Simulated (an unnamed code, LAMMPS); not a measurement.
**A faulty run on amorphous poly(vinyl chloride) (as short chains C22Cl10H36) at 300 K (136 atoms)**

Program: the unnamed code. The cell: 44 C, 20 Cl and 72 H.

input.yaml

```yaml
crystal:
  lattice:
    - [11.63823, 0.0, 0.0]
    - [0.0, 11.63823, 0.0]
    - [0.0, 0.0, 11.63823]
  atoms:
    - { symbol: C, position: [0.85877, 0.83996, 0.04314] }
    - { symbol: C, position: [0.90749, 0.7561, 0.12995] }
    - { symbol: C, position: [0.9566, 0.65325, 0.06506] }
    - { symbol: Cl, position: [0.0577, 0.58644, 0.16479] }
    - { symbol: C, position: [0.86372, 0.56628, 0.0237] }
    - { symbol: C, position: [0.9139, 0.49463, 0.92191] }
    - { symbol: Cl, position: [0.00311, 0.38191, 0.97325] }
    - { symbol: C, position: [0.82677, 0.43501, 0.83804] }
    - { symbol: C, position: [0.7442, 0.35508, 0.90516] }
    - { symbol: Cl, position: [0.60743, 0.41164, 0.91615] }
    - { symbol: C, position: [0.73712, 0.24009, 0.84168] }
    - { symbol: C, position: [0.69604, 0.1436, 0.91854] }
    - { symbol: Cl, position: [0.77026, 0.13922, 0.04822] }
    - { symbol: C, position: [0.71278, 0.02238, 0.86432] }
    - { symbol: C, position: [0.65555, 0.01107, 0.74208] }
    - { symbol: Cl, position: [0.50827, 0.0334, 0.76761] }
    - { symbol: C, position: [0.66644, 0.89274, 0.68514] }
    - { symbol: C, position: [0.77935, 0.88657, 0.61974] }
    [... 112 atom lines left out ...]
    - { symbol: H, position: [0.58062, 0.38138, 0.15719] }
    - { symbol: H, position: [0.55295, 0.42343, 0.30038] }
    - { symbol: H, position: [0.44532, 0.22397, 0.33364] }
    - { symbol: H, position: [0.65217, 0.26083, 0.40118] }
    - { symbol: H, position: [0.68786, 0.23572, 0.25789] }
    - { symbol: H, position: [0.6304, 0.11981, 0.33462] }
kpoints:
  mp_grid: { grid: [1, 1, 1] }
hamiltonian:
  xc: pbe
  dispersion: d3bj
scf:
  occupations: { method: gaussian, width: 0.025 }
  eigensolver:
    kind:
      support_functions: { accuracy: low, density_matrix: { truncated: {} } }
  max_iter: 100
output:
  forces: true
  eigenvalues: true
  populations: true
```

The run is started by

```
dft run input.yaml --threads 4 --pin off --max-ram 8192MiB --backend cpu --events-out ev --progress --plain --runs-dir out
```

Output:

```text
Error: 2 input errors — fix all and re-run
  1. scf.eigensolver.kind.support_functions.density_matrix.truncated with output.eigenvalues: true / output.band_residual_tolerance — output.eigenvalues: true solves for levels over bands that are not computed with a truncated density matrix; leave output.eigenvalues out, or use density_matrix: full
  2. scf.eigensolver.kind.support_functions.density_matrix.truncated with output.populations / output.dos.projected / output.hubbard — populations and occupation matrices are of bands that are not computed with a truncated density matrix; use density_matrix: full
```

It took 0.03 s on 4 threads of Arm Neoverse V2, shared host; peak memory 0.032 GiB.

Q: Name the fault and the fix.

Levels asked of a truncated density matrix: support_functions.accuracy = "low" and support_functions.density_matrix.truncated = {}.

The fix is to ask for no levels or populations, or keep the full density matrix.

The program refused it before any cycle.

[Logs are printed without paths, hosts, clocks, repeated set-up lines and the standing remarks that a program may print on its own settings, such as how far it seeks lower states.]

[Hosts, paths, dates, database ids (printed as entryN), source tags and the programs' standing remarks are cut or masked in the printed files.]
